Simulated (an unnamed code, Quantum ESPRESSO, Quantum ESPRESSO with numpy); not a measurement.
# Ag3TeBr (invented, antiperovskite type): band edges in two programs, part 3 of 4

How far can the band-edge numbers of Ag3TeBr (invented, antiperovskite type) be trusted? Compute them twice, with different programs.

Quantum ESPRESSO 7.5 and the unnamed code; DFT PBE, scalar-relativistic, plane waves, SSSP efficiency pseudopotentials (the session's first sound run).

So far, gap on the ground-state mesh (eV): step 2 (ground state, Quantum ESPRESSO) 1.27.

## Step 4: Effective masses, Quantum ESPRESSO

The curvature is taken from levels at small steps around each extremum, in 13 directions and at two step lengths.

bands.in

```
&CONTROL
  verbosity = 'high'
  calculation = 'bands'
  prefix      = 'x'
  outdir      = './tmp'
  pseudo_dir  = './pseudo'
/
&SYSTEM
  nbnd = 46
  ibrav       = 0
  nat         = 5
  ntyp        = 3
  ecutwfc     = 45.0
  ecutrho     = 360.0
  occupations = 'smearing'
  smearing    = 'mv'
  degauss     = 0.02
/
&ELECTRONS
  diago_full_acc = .true.
  diago_thr_init = 1.0d-9
  conv_thr         = 1.0d-12
  mixing_beta      = 0.7
  electron_maxstep = 100
/
ATOMIC_SPECIES
 Br     79.9040  Br.upf
 Te    127.6000  Te.upf
 Ag    107.8682  Ag.upf
CELL_PARAMETERS angstrom
     5.369742686    0.000000000    0.000000000
     0.000000000    5.369742686    0.000000000
     0.000000000    0.000000000    5.369742686
ATOMIC_POSITIONS crystal
 Br     0.000000000   0.000000000   0.000000000
 Te     0.500000000   0.500000000   0.500000000
 Ag     0.500000000   0.500000000   0.000000000
 Ag     0.500000000   0.000000000   0.500000000
 Ag     0.000000000   0.500000000   0.500000000
K_POINTS crystal
 212
   0.000000000  0.000000000  0.000000000 1
   0.006836969  0.000000000  0.000000000 1
   0.000000000  0.006836969  0.000000000 1
   0.000000000  0.000000000  0.006836969 1
   0.004834467  0.004834467  0.000000000 1
   0.004834467 -0.004834467  0.000000000 1
   0.004834467  0.000000000  0.004834467 1
   0.004834467  0.000000000 -0.004834467 1
      [... 204 more points cut here ...]
```

The run is started by

```
$ OMP_NUM_THREADS=1 mpirun -n 4 pw.x -nk 4 -in bands.in > bands.out
```

Output:

```text
[banner, memory and clock lines left out]
Program PWSCF v.7.5

     Atomic positions and unit cell read from directory:
     ./tmp/x.save/

     Message from routine setup:
     using ibrav=0 with symmetry is DISCOURAGED, use correct ibrav instead

     G-vector sticks info

     bravais-lattice index     =            0
     lattice parameter (alat)  =      10.1473  a.u.
     unit-cell volume          =    1044.8574 (a.u.)^3
     number of atoms/cell      =            5
     number of atomic types    =            3
     number of electrons       =        70.00
     number of Kohn-Sham states=           46
     kinetic-energy cutoff     =      45.0000  Ry
     charge density cutoff     =     360.0000  Ry
     Exchange-correlation= PBE
                           (   1   4   3   4   0   0   0)

     celldm(1)=  10.147343  celldm(2)=   0.000000  celldm(3)=   0.000000
     celldm(4)=   0.000000  celldm(5)=   0.000000  celldm(6)=   0.000000

     crystal axes: (cart. coord. in units of alat)
               a(1) = (   1.000000   0.000000   0.000000 )
               a(2) = (   0.000000   1.000000   0.000000 )
               a(3) = (   0.000000   0.000000   1.000000 )

     reciprocal axes: (cart. coord. in units 2 pi/alat)
               b(1) = (  1.000000  0.000000  0.000000 )
               b(2) = (  0.000000  1.000000  0.000000 )
               b(3) = (  0.000000  0.000000  1.000000 )

     PseudoPot. # 1 for Br read from file:
     ./pseudo/Br.upf
     Pseudo is Ultrasoft + core correction, Zval =  7.0
     Using radial grid of  879 points,  6 beta functions with:
                l(1) =   0
                l(2) =   0
                l(3) =   1
                l(4) =   1
                l(5) =   2
                l(6) =   2
     Q(r) pseudized with  8 coefficients,  rinner =    1.100   1.100   1.100
                                                       1.100   1.100

     PseudoPot. # 2 for Te read from file:
     ./pseudo/Te.upf
     Pseudo is Ultrasoft + core correction, Zval =  6.0
     Using radial grid of  891 points,  5 beta functions with:
                l(1) =   0
                l(2) =   0
                l(3) =   1
                l(4) =   1
                l(5) =   2
     Q(r) pseudized with  6 coefficients,  rinner =    1.800   1.800   1.800
                                                       1.800   1.800

     PseudoPot. # 3 for Ag read from file:
     ./pseudo/Ag.upf
     Pseudo is Norm-conserving, Zval = 19.0
     Using radial grid of 1398 points,  6 beta functions with:
                l(1) =   0
                l(2) =   0
                l(3) =   1
                l(4) =   1
                l(5) =   2
                l(6) =   2

     atomic species   valence    mass     pseudopotential
     Br                7.00    79.90400     Br( 1.00)
     Te                6.00   127.60000     Te( 1.00)
     Ag               19.00   107.86820     Ag( 1.00)

     48 Sym. Ops., with inversion, found

   Cartesian axes

     site n.     atom                  positions (alat units)
         1        Br     tau(   1) = (   0.0000000   0.0000000   0.0000000  )
         2        Te     tau(   2) = (   0.5000000   0.5000000   0.5000000  )
         3        Ag     tau(   3) = (   0.5000000   0.5000000   0.0000000  )
         4        Ag     tau(   4) = (   0.5000000   0.0000000   0.5000000  )
         5        Ag     tau(   5) = (   0.0000000   0.5000000   0.5000000  )

   Crystallographic axes

     site n.     atom                  positions (cryst. coord.)
         1        Br     tau(   1) = (  0.0000000  0.0000000  0.0000000  )
         2        Te     tau(   2) = (  0.5000000  0.5000000  0.5000000  )
         3        Ag     tau(   3) = (  0.5000000  0.5000000  0.0000000  )
         4        Ag     tau(   4) = (  0.5000000  0.0000000  0.5000000  )
         5        Ag     tau(   5) = (  0.0000000  0.5000000  0.5000000  )

     number of k points=   212  Marzari-Vanderbilt smearing, width (Ry)=  0.0200
                       cart. coord. in units 2pi/alat
        k(    1) = (   0.0000000   0.0000000   0.0000000), wk =   0.0094340
        k(    2) = (   0.0068370   0.0000000   0.0000000), wk =   0.0094340
        k(    3) = (   0.0000000   0.0068370   0.0000000), wk =   0.0094340
        k(    4) = (   0.0000000   0.0000000   0.0068370), wk =   0.0094340
        k(    5) = (   0.0048345   0.0048345   0.0000000), wk =   0.0094340
        k(    6) = (   0.0048345  -0.0048345   0.0000000), wk =   0.0094340
        [...]

                       cryst. coord.
        k(    1) = (   0.0000000   0.0000000   0.0000000), wk =   0.0094340
        k(    2) = (   0.0068370   0.0000000   0.0000000), wk =   0.0094340
        k(    3) = (   0.0000000   0.0068370   0.0000000), wk =   0.0094340
        k(    4) = (   0.0000000   0.0000000   0.0068370), wk =   0.0094340
        k(    5) = (   0.0048345   0.0048345   0.0000000), wk =   0.0094340
        k(    6) = (   0.0048345  -0.0048345   0.0000000), wk =   0.0094340
        [...]

     Dense  grid:   120473 G-vectors     FFT dimensions: (  64,  64,  64)

     Smooth grid:    42691 G-vectors     FFT dimensions: (  45,  45,  45)

     The potential is recalculated from file :
     ./tmp/x.save/charge-density

     Starting wfcs are   38 randomized atomic wfcs +    8 random wfcs

     Band Structure Calculation
     Davidson diagonalization with overlap

     Computing kpt #:     1  of    53 on this pool

     Computing kpt #:     2  of    53 on this pool

     Computing kpt #:     3  of    53 on this pool

     Computing kpt #:     4  of    53 on this pool

     Computing kpt #:     5  of    53 on this pool

     Computing kpt #:     6  of    53 on this pool

     Computing kpt #:     7  of    53 on this pool

     Computing kpt #:     8  of    53 on this pool

     Computing kpt #:     9  of    53 on this pool

     Computing kpt #:    10  of    53 on this pool

     Computing kpt #:    11  of    53 on this pool

     Computing kpt #:    12  of    53 on this pool

     Computing kpt #:    13  of    53 on this pool

     Computing kpt #:    14  of    53 on this pool

     Computing kpt #:    15  of    53 on this pool

     Computing kpt #:    16  of    53 on this pool

[...]
Computing kpt #:    46  of    53 on this pool

     Computing kpt #:    47  of    53 on this pool

     Computing kpt #:    48  of    53 on this pool

     Computing kpt #:    49  of    53 on this pool

     Computing kpt #:    50  of    53 on this pool

     Computing kpt #:    51  of    53 on this pool

     Computing kpt #:    52  of    53 on this pool

     Computing kpt #:    53  of    53 on this pool

     ethr =  1.00E-09,  avg # of iterations = 39.4

     End of band structure calculation

          k = 0.0000 0.0000 0.0000 (  5377 PWs)   bands (ev):

   -84.9933 -84.9931 -84.9931 -48.5997 -48.5997 -48.5997 -48.3876 -48.3876
   -48.3876 -48.3873 -48.3873 -48.3873  -6.8614  -5.7162   2.1837   2.1837
     2.1837   2.3609   2.3609   2.7421   2.7421   2.9619   2.9619   2.9619
     2.9759   2.9759   2.9759   3.0637   3.1716   3.3322   3.3322   3.3322
     5.1555   5.1555   5.1555   7.0518   7.7268   7.7268  13.2709  13.2709
    13.2709  13.2851  13.2851  13.2851  14.5205  14.5205

          k = 0.0068 0.0000 0.0000 (  5377 PWs)   bands (ev):

   -84.9933 -84.9931 -84.9931 -48.5997 -48.5997 -48.5997 -48.3876 -48.3876
   -48.3876 -48.3873 -48.3873 -48.3873  -6.8614  -5.7162   2.1837   2.1837
     2.1837   2.3596   2.3609   2.7421   2.7421   2.9611   2.9611   2.9619
     2.9758   2.9758   2.9759   3.0626   3.1715   3.3332   3.3332   3.3338
     5.1551   5.1555   5.1555   7.0529   7.7269   7.7276  13.2687  13.2688
    13.2688  13.2843  13.2844  13.2844  14.5207  14.5233

          k = 0.0000 0.0068 0.0000 (  5377 PWs)   bands (ev):

   -84.9933 -84.9931 -84.9931 -48.5997 -48.5997 -48.5997 -48.3876 -48.3876
   -48.3876 -48.3873 -48.3873 -48.3873  -6.8614  -5.7162   2.1837   2.1837
     2.1837   2.3596   2.3609   2.7421   2.7421   2.9611   2.9611   2.9619
     2.9758   2.9758   2.9759   3.0626   3.1715   3.3332   3.3332   3.3338
     5.1551   5.1555   5.1555   7.0529   7.7269   7.7276  13.2687  13.2688
    13.2688  13.2843  13.2844  13.2844  14.5207  14.5233

          k = 0.0000 0.0000 0.0068 (  5377 PWs)   bands (ev):

   -84.9933 -84.9931 -84.9931 -48.5997 -48.5997 -48.5997 -48.3876 -48.3876
   -48.3876 -48.3873 -48.3873 -48.3873  -6.8614  -5.7162   2.1837   2.1837
     2.1837   2.3596   2.3609   2.7421   2.7421   2.9611   2.9611   2.9619
     2.9758   2.9758   2.9759   3.0626   3.1715   3.3332   3.3332   3.3338
     5.1551   5.1555   5.1555   7.0529   7.7269   7.7276  13.2687  13.2688
    13.2688  13.2843  13.2844  13.2844  14.5207  14.5233

     [... levels at further points cut ...]
          k = 0.3512 0.2723 0.2723 (  5328 PWs)   bands (ev):

   -84.9932 -84.9932 -84.9932 -48.6017 -48.5986 -48.5983 -48.3883 -48.3882
   -48.3881 -48.3868 -48.3867 -48.3867  -6.8299  -5.3004   0.7780   0.9722
     1.1517   2.4601   2.4854   2.5232   2.6417   2.6459   2.7440   2.7976
     2.8801   2.9007   3.0030   3.0192   3.0883   3.8522   4.1535   4.4236
     5.1744   5.4155   5.6372   9.4817   9.5416   9.6716  10.1774  10.4391
    10.5532  13.9566  14.1968  14.7028  15.3679  15.7699

     XML data file, pseudopotentials, collected wavefunctions
```

Numbers from this step:

```
gap                             : 1.271 eV
least direct gap at the extrema : 1.626 eV
```

Principal masses from central differences at 0.008 and 0.03 1/Å; none where several bands meet, where no mass tensor could be fitted or where the gap at the point is too small for a parabola; 0.04 and 0.08 1/Å away from Γ, extrapolated to zero step, since the plane-wave count jumps with k. Band extrema:

| band | point | k1 | k2 | k3 | valleys in the zone | degeneracy | E - E_VBM (eV) | direct gap there (eV) | m1 (m_e) | m2 (m_e) | m3 (m_e) | DOS mass of one valley (m_e) | conductivity mass (m_e) | non-parabolicity (1/eV) |
| --- | --- | --- | --- | --- | --- | --- | --- | --- | --- | --- | --- | --- | --- | --- |
| conduction | Γ | 0 | 0 | 0 | 1 | 1 | 1.271 | 1.896 | 0.211 | 0.211 | 0.211 | 0.211 | 0.211 | - |
| conduction | M | 0 | -0.5 | -0.5 | 3 | 1 | 1.626 | 1.626 | 0.151 | 0.753 | 0.753 | 0.441 | 0.323 | - |
| valence | M | 0 | -0.5 | -0.5 | 3 | 2 | 0 | 1.626 | - | - | - | - | - | - |
| valence | Γ-R 0.62 | 0.3118 | 0.3118 | 0.3118 | 8 | 1 | -0.1322 | 3.908 | 0.405 | 6.87 | 6.87 | 2.67 | 1.09 | - |

Cartesian directions of the cell. Directional masses, by row:

| band | point | branch from the edge | offset from the edge (eV) | m along 100 (m_e) | m along 010 (m_e) | m along 001 (m_e) | m along 110 (m_e) | m along 101 (m_e) | m along 011 (m_e) | m along 111 (m_e) |
| --- | --- | --- | --- | --- | --- | --- | --- | --- | --- | --- |
| conduction | Γ | 1 | 0 | 0.211 | 0.211 | 0.211 | 0.211 | 0.211 | 0.211 | 0.211 |
| conduction | M | 1 | 0 | 0.151 | 0.753 | 0.753 | 0.251 | 0.251 | 0.753 | 0.323 |
| valence | M | 1 | 0 | 1.03 | 1.26 | 1.26 | 1.13 | 1.13 | 1.93 | 1.5 |
| valence | M | 2 | 0 | 1.03 | 0.533 | 0.533 | 0.704 | 0.704 | 0.465 | 0.57 |
| valence | Γ-R 0.62 | 1 | 0 | 1.09 | 1.09 | 1.09 | 0.59 | 0.59 | 0.59 | 0.405 |

The refined gap is 1.271 eV, within a few meV of the value on the ground-state mesh. Spin–orbit coupling is left out, and with these heavy atoms it can move the edges and change the masses.

## Step 5: Transport from the interpolated bands, Quantum ESPRESSO

The bands are interpolated by star functions and summed on a fine mesh. With rigid bands and one relaxation time τ, the Seebeck coefficient is free of τ and the conductivities scale with it.

This step: DFT PBE, scalar-relativistic, plane waves, SSSP efficiency pseudopotentials (Quantum ESPRESSO with numpy post-processing).

Numbers from this step:

```yaml
hole_density_of_states_mass_at_300_k: 3.79 m_e, all valleys
electron_density_of_states_mass_at_300_k: 0.209 m_e, all valleys; rough where light
gap_used: 1.271 eV
```

Mean of the diagonal. Table of Seebeck coefficient by n-type doping:

| n-type doping (cm^-3) | 300 K (μV/K) | 600 K (μV/K) | 900 K (μV/K) |
| --- | --- | --- | --- |
| 1.0e17 | -488 | -588 | -622 |
| 1.0e18 | -293 | -391 | -478 |
| 3.0e18 | -205 | -300 | -386 |
| 1.0e19 | -122 | -206 | -291 |
| 3.0e19 | -68.2 | -137 | -218 |
| 1.0e20 | -43.7 | -106 | -172 |
| 3.0e20 | -57.2 | -104 | -151 |
| 1.0e21 | -37.5 | -79.5 | -119 |

Mean of the diagonal. Table of Seebeck coefficient by p-type doping:

| p-type doping (cm^-3) | 300 K (μV/K) | 600 K (μV/K) | 900 K (μV/K) |
| --- | --- | --- | --- |
| 1.0e17 | 877 | 996 | 170 |
| 1.0e18 | 679 | 798 | 822 |
| 3.0e18 | 584 | 703 | 747 |
| 1.0e19 | 481 | 599 | 645 |
| 3.0e19 | 388 | 505 | 551 |
| 1.0e20 | 289 | 402 | 447 |
| 3.0e20 | 208 | 311 | 354 |
| 1.0e21 | 138 | 217 | 252 |

The hot, lightly doped rows show conduction by both carriers. Its onset is set by the gap, which a semilocal level does not get right.

Settings: bands on 10×10×10 points, 416 star functions (5 a point), sums on 70×70×70; no shift of the gap.

## Step 6: Deformation potentials, Quantum ESPRESSO

Levels of different cells share no zero. Differences between bands need none; single edges are taken against the potential at the nuclei and a deep semicore band.

Numbers from this step:

```yaml
bulk_modulus: 32.6 GPa
conduction_volume_potential: -4.918 eV, from the deepest semicore band
valence_volume_potential: -1.884 eV, from the deepest semicore band
c11: 75.7 GPa
c12: 10.8 GPa
c44: -1.5 GPa
effective_acoustic_potentials: 4.92 eV, electrons, as the scattering model takes them: the volume part, with a shear part where a uniaxial potential or b and d were obtained; below cubic symmetry the r.m.s. over the strain directions that were run, each counted once
volume_deformation_potential_of_the_gap: -3.034 eV, dE_gap/dlnV
pressure_coefficient_of_the_gap: 93.1 meV/GPa
```

Central differences at +-0.01; hydro per unit volume strain; trig: xy = yz = xz; mean over a degenerate set; potential at the nuclei: smooth potential under a Gaussian of 0.2 Å, mean over atoms; neither reference gives absolute potentials. Deformation, by row:

| strain | band | point | kx (Å⁻¹) | ky (Å⁻¹) | kz (Å⁻¹) | dE/d(strain), from the electrostatic potential at the nuclei (eV) | the same from the deepest semicore band (eV) | lowest branch less the mean (eV) | highest branch less the mean (eV) |
| --- | --- | --- | --- | --- | --- | --- | --- | --- | --- |
| hydro | conduction | Γ | 0 | 0 | 0 | -4.676 | -4.918 | - | - |
| hydro | conduction | M | 0 | -0.585 | -0.585 | -2.34 | -2.582 | - | - |
| hydro | valence | M | 0 | -0.585 | -0.585 | -1.643 | -1.884 | 0 | 0 |
| zz | conduction | Γ | 0 | 0 | 0 | -4.673 | -5.797 | - | - |
| zz | conduction | M | 0 | -0.585 | -0.585 | -0.963 | -2.086 | - | - |
| zz | conduction | M | -0.585 | -0.585 | 0 | -5.105 | -6.229 | - | - |
| zz | valence | M | 0 | -0.585 | -0.585 | -1.093 | -2.217 | -1.223 | 1.223 |
| zz | valence | M | -0.585 | -0.585 | 0 | -2.748 | -3.872 | 0 | 0 |
| trig | conduction | Γ | 0 | 0 | 0 | 0.009 | 0.004 | - | - |
| trig | conduction | M | 0 | -0.585 | -0.585 | -0.001 | -0.006 | - | - |
| trig | valence | M | 0 | -0.585 | -0.585 | -0.013 | -0.017 | -0.688 | 0.688 |

One per cent more volume, by uniform scaling, moves the gap of 1.27 eV by -30 meV.

[end of part 3 of 4]

[Launcher and loader lines and one remark on files are left out of these logs.]

[Logs are printed without paths, hosts, clocks, repeated set-up lines and the standing remarks that a program may print on its own settings, such as how far it seeks lower states.]

[Hosts, paths, dates, database ids (printed as entryN), source tags and the programs' standing remarks are cut or masked in the printed files.]
